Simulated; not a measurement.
**What other settings do to the phonons of PbSe2 (model cell, started as rutile)**

Aim: a phonon run on PbSe2 (model cell, started as rutile) at the usual settings, then tests of other inputs against it.

Main program and level: unnamed code; DFT PBEsol, scalar-relativistic, plane waves, PAW.

This is a report of a sequence of runs, with most program output left out.

The structure was built from a prototype and need not be the compound's stable phase.

### Step 1. The starting structure

Symmetry: P4_2/mnm, No. 136, tetragonal system. The conventional cell has a = 6.594 Å, b = 6.594 Å, c = 4.191 Å, α = 90.00°, β = 90.00°, γ = 90.00°. Nearest to Pb lie 6 Se at 2.79 to 2.82 Å. Nearest to Se lie 3 Pb at 2.79 to 2.82 Å. Farther neighbours and most contacts between anions are not listed.

### Step 2. Modes at Γ

The cell comes from relaxations at this level that are not shown. The zone centre comes first: it holds the modes that light can see, as far as symmetry allows. No field response is asked, since the mesh shows no gap.

The input, input.yaml:

```yaml
crystal:
  lattice:
    - [6.5939545271, 0.0, 0.0]
    - [0.0, 6.5939545271, 0.0]
    - [0.0, 0.0, 4.1905182995]
  atoms:
    - { symbol: Pb, position: [0.0, 0.0, 0.0] }
    - { symbol: Pb, position: [0.5, 0.5, 0.5] }
    - { symbol: Se, position: [0.3028381319, 0.3028381319, 0.0] }
    - { symbol: Se, position: [0.6971618681, 0.6971618681, 0.0] }
    - { symbol: Se, position: [0.8028381319, 0.1971618681, 0.5] }
    - { symbol: Se, position: [0.1971618681, 0.8028381319, 0.5] }
kpoints:
  mp_grid: { grid: [6, 6, 8] }
hamiltonian:
  xc: pbesol
scf:
  occupations: { method: methfessel_paxton, width: 0.2 }
output:
  eigenvalues: true
phonons:
  method: dfpt
```

On the command line:

```sh
dft run input.yaml --threads 8 --pin off --max-ram 14336MiB --backend cpu --events-out ev --progress --plain --runs-dir out
```

Elapsed: 2.4 min, on 8 threads of Arm Neoverse N1, shared host; peak memory 3.4 GiB; 19 min of CPU time.

Numbers from this step:

* volume per atom: 30.37 Å³
* gap on the k-mesh: 0 eV
* sum-rule residual before enforcement: 6.68e-5 eV/Å²
* point group: 4/mmm
* highest optical mode at the zone centre (no LO-TO term): 163.7 cm⁻¹
* lowest optical zone-centre mode: -73.96 cm⁻¹

Patterns of degenerate modes are one choice out of their space. The modes at Γ (shares of kinetic energy by element, %) (negative means imaginary):

| mode | frequency (cm⁻¹) | symmetry | Pb % | Se % |
| --- | --- | --- | --- | --- |
| 1 | -74.0 | A2g | 0 | 100 |
| 2 | -67.8 | Eu | 21 | 79 |
| 3 | -67.8 | Eu | 21 | 79 |
| 4 | -46.8 | B1g | 0 | 100 |
| 5 | -12.3 | B1u | 74 | 26 |
| 6 | 0.0 | acoustic | 57 | 43 |
| 7 | 0.0 | acoustic | 57 | 43 |
| 8 | 0.0 | acoustic | 57 | 43 |
| 9 | 87.3 | Eu | 93 | 7 |
| 10 | 87.3 | Eu | 93 | 7 |
| 11 | 108.7 | Eg | 0 | 100 |
| 12 | 108.7 | Eg | 0 | 100 |
| 13 | 134.7 | A2u | 43 | 57 |
| 14 | 150.4 | Eu | 29 | 71 |
| 15 | 150.4 | Eu | 29 | 71 |
| 16 | 153.1 | B1u | 26 | 74 |
| 17 | 153.6 | A1g | 0 | 100 |
| 18 | 163.7 | B2g | 0 | 100 |

Displacements in mode 1 (-74.0 cm⁻¹), the largest set to 1:
```
Pb1  0.00  0.00  0.00
Pb2  0.00  0.00  0.00
Se3  1.00 -1.00  0.00
Se4 -1.00  1.00  0.00
Se5 -1.00 -1.00  0.00
Se6  1.00  1.00  0.00
```

Displacements in mode 18 (163.7 cm⁻¹), the largest set to 1:
```
Pb1  0.00  0.00  0.00
Pb2  0.00  0.00  0.00
Se3  1.00  1.00  0.00
Se4 -1.00 -1.00  0.00
Se5 -1.00  1.00  0.00
Se6  1.00 -1.00  0.00
```

Before it was imposed, the acoustic sum rule was missed by 6.7e-5 eV/Å². Small misses are needed for a sound result but don't prove that mesh and cutoff are converged. The lowest optical mode is imaginary, 74.0i cm⁻¹, so the energy falls along it.

### Step 3. Phonons on a q mesh

Stability and thermal properties need the whole zone. Linear response on a 2×2×2 q mesh gives force constants as far as a supercell of that size would.

input.yaml, as its differences from that of step 2:

```diff
@@ -22 +22,9 @@
   method: dfpt
+  qmesh: [2, 2, 2]
+  temperatures: { t_max: 1000, t_step: 50 }
+  qpath:
+    path:
+      - [[0.0, 0.0, 0.0], [0.0, 0.5, 0.0], [0.5, 0.5, 0.0], [0.0, 0.0, 0.0], [0.0, 0.0, 0.5], [0.0, 0.5, 0.5], [0.5, 0.5, 0.5], [0.0, 0.0, 0.5]]
+      - [[0.0, 0.5, 0.0], [0.0, 0.5, 0.5]]
+      - [[0.5, 0.5, 0.0], [0.5, 0.5, 0.5]]
+    npoints: 10
```

Elapsed: 15 min, on 8 threads; peak memory 3.2 GiB; 1.9 h of CPU time.

This step gave:

* sum-rule residual before enforcement: 6.45e-5 eV/Å²
* lowest frequency on the path: -77.39 cm⁻¹
* highest frequency on the path or at a solved wavevector: 172.9 cm⁻¹
* lowest mode on the q mesh (acoustic modes at Γ apart): -77.27 cm⁻¹

Frequencies (cm⁻¹) solved at each irreducible wavevector; negative means imaginary. Frequencies by wavevector, by row:

| q in reciprocal lattice units | star | mode 1 | mode 2 | mode 3 | mode 4 | mode 16 | mode 17 | mode 18 |
| --- | --- | --- | --- | --- | --- | --- | --- | --- |
| 0 0 0 | 1 | -74 | -67.8 | -67.8 | -46.8 | 153.1 | 153.6 | 163.7 |
| 0 0 -0.5 | 1 | -71.9 | -71.9 | -64 | -64 | 147.9 | 167 | 167 |
| 0 -0.5 0 | 2 | -72.5 | -72.5 | -58.4 | -58.4 | 145.8 | 167.6 | 167.6 |
| 0 -0.5 -0.5 | 2 | -68.8 | -68.8 | -56.5 | -56.5 | 144.9 | 172.9 | 172.9 |
| -0.5 -0.5 0 | 1 | -77.3 | -77.3 | -71.9 | -71.9 | 149.7 | 155.8 | 155.8 |
| -0.5 -0.5 -0.5 | 1 | -64.4 | -64.4 | -53.9 | -53.9 | 145.2 | 168.9 | 168.9 |

Symmetry leaves 6 wavevectors to solve. The lowest mode among them, the acoustic zeros apart, lies at q = (-0.5, -0.5, 0) and is imaginary, 77.3i cm⁻¹, so the energy falls along it.

### Step 4. Test: another q mesh

The change under test: another q mesh. The response couples k to k + q. Against the base run the input also has a cap on SCF iterations.

input.yaml, as its differences from that of step 3:

```diff
@@ -18,2 +18,3 @@
   occupations: { method: methfessel_paxton, width: 0.2 }
+  max_iter: 100
 output:
@@ -22,3 +23,3 @@
   method: dfpt
-  qmesh: [2, 2, 2]
+  qmesh: [5, 5, 3]
   temperatures: { t_max: 1000, t_step: 50 }
```

Elapsed: 2.1 min, on 8 threads; peak memory 2.1 GiB.

The run ended with an error.

The fault put into the input: a q mesh that the k mesh doesn't hold.

### Step 5. Test: Gaussian smearing 0.3 eV

The change under test: Gaussian smearing 0.3 eV. Smearing changes how the states near the Fermi level or the gap screen a displacement.

input.yaml, as its differences from that of step 4:

```diff
@@ -17,4 +17,3 @@
 scf:
-  occupations: { method: methfessel_paxton, width: 0.2 }
-  max_iter: 100
+  occupations: { method: gaussian, width: 0.3 }
 output:
@@ -23,3 +22,3 @@
   method: dfpt
-  qmesh: [5, 5, 3]
+  qmesh: [2, 2, 2]
   temperatures: { t_max: 1000, t_step: 50 }
```

The job ended after 13 min (8 threads; peak memory 3.1 GiB).

The run was cut off at its time limit.

The program's message: “Warning: rende”

### Step 6. Outcome

- highest optical mode at the zone centre (no LO-TO term), base: 164 cm⁻¹
- lowest optical zone-centre mode, base: -74.0 cm⁻¹

With another q mesh the run ended with an error: a q mesh that the k mesh doesn't hold. With Gaussian smearing 0.3 eV the run was stopped at its time limit after 782 s, which says nothing on the setting. The base run itself has imaginary modes: it ran to its end, but the structure is not a minimum. The q mesh stands for a supercell only 8.4 Å across, so branches between the solved wavevectors are rough. With no gap, or one that is small against the smearing, the frequencies hang on the k mesh and the smearing, most of all near Kohn anomalies. A semilocal functional can close a gap that the real compound would have, so the metallic treatment may be an artefact of the level. Spin-orbit coupling is left out, which can matter for the heavy elements here. A phonon run warned that its eigensolver left some bands unconverged in a pass. The starting cell was built on a prototype and not taken from a measurement, so the phase need not exist. These are harmonic frequencies at zero temperature: anharmonic shifts, linewidths and thermal expansion are left out.

[Logs are printed without paths, hosts, clocks, repeated set-up lines and the standing remarks that a program may print on its own settings, such as how far it seeks lower states.]

[Hosts, paths, dates, database ids (printed as entryN), source tags and the programs' standing remarks are cut or masked in the printed files.]
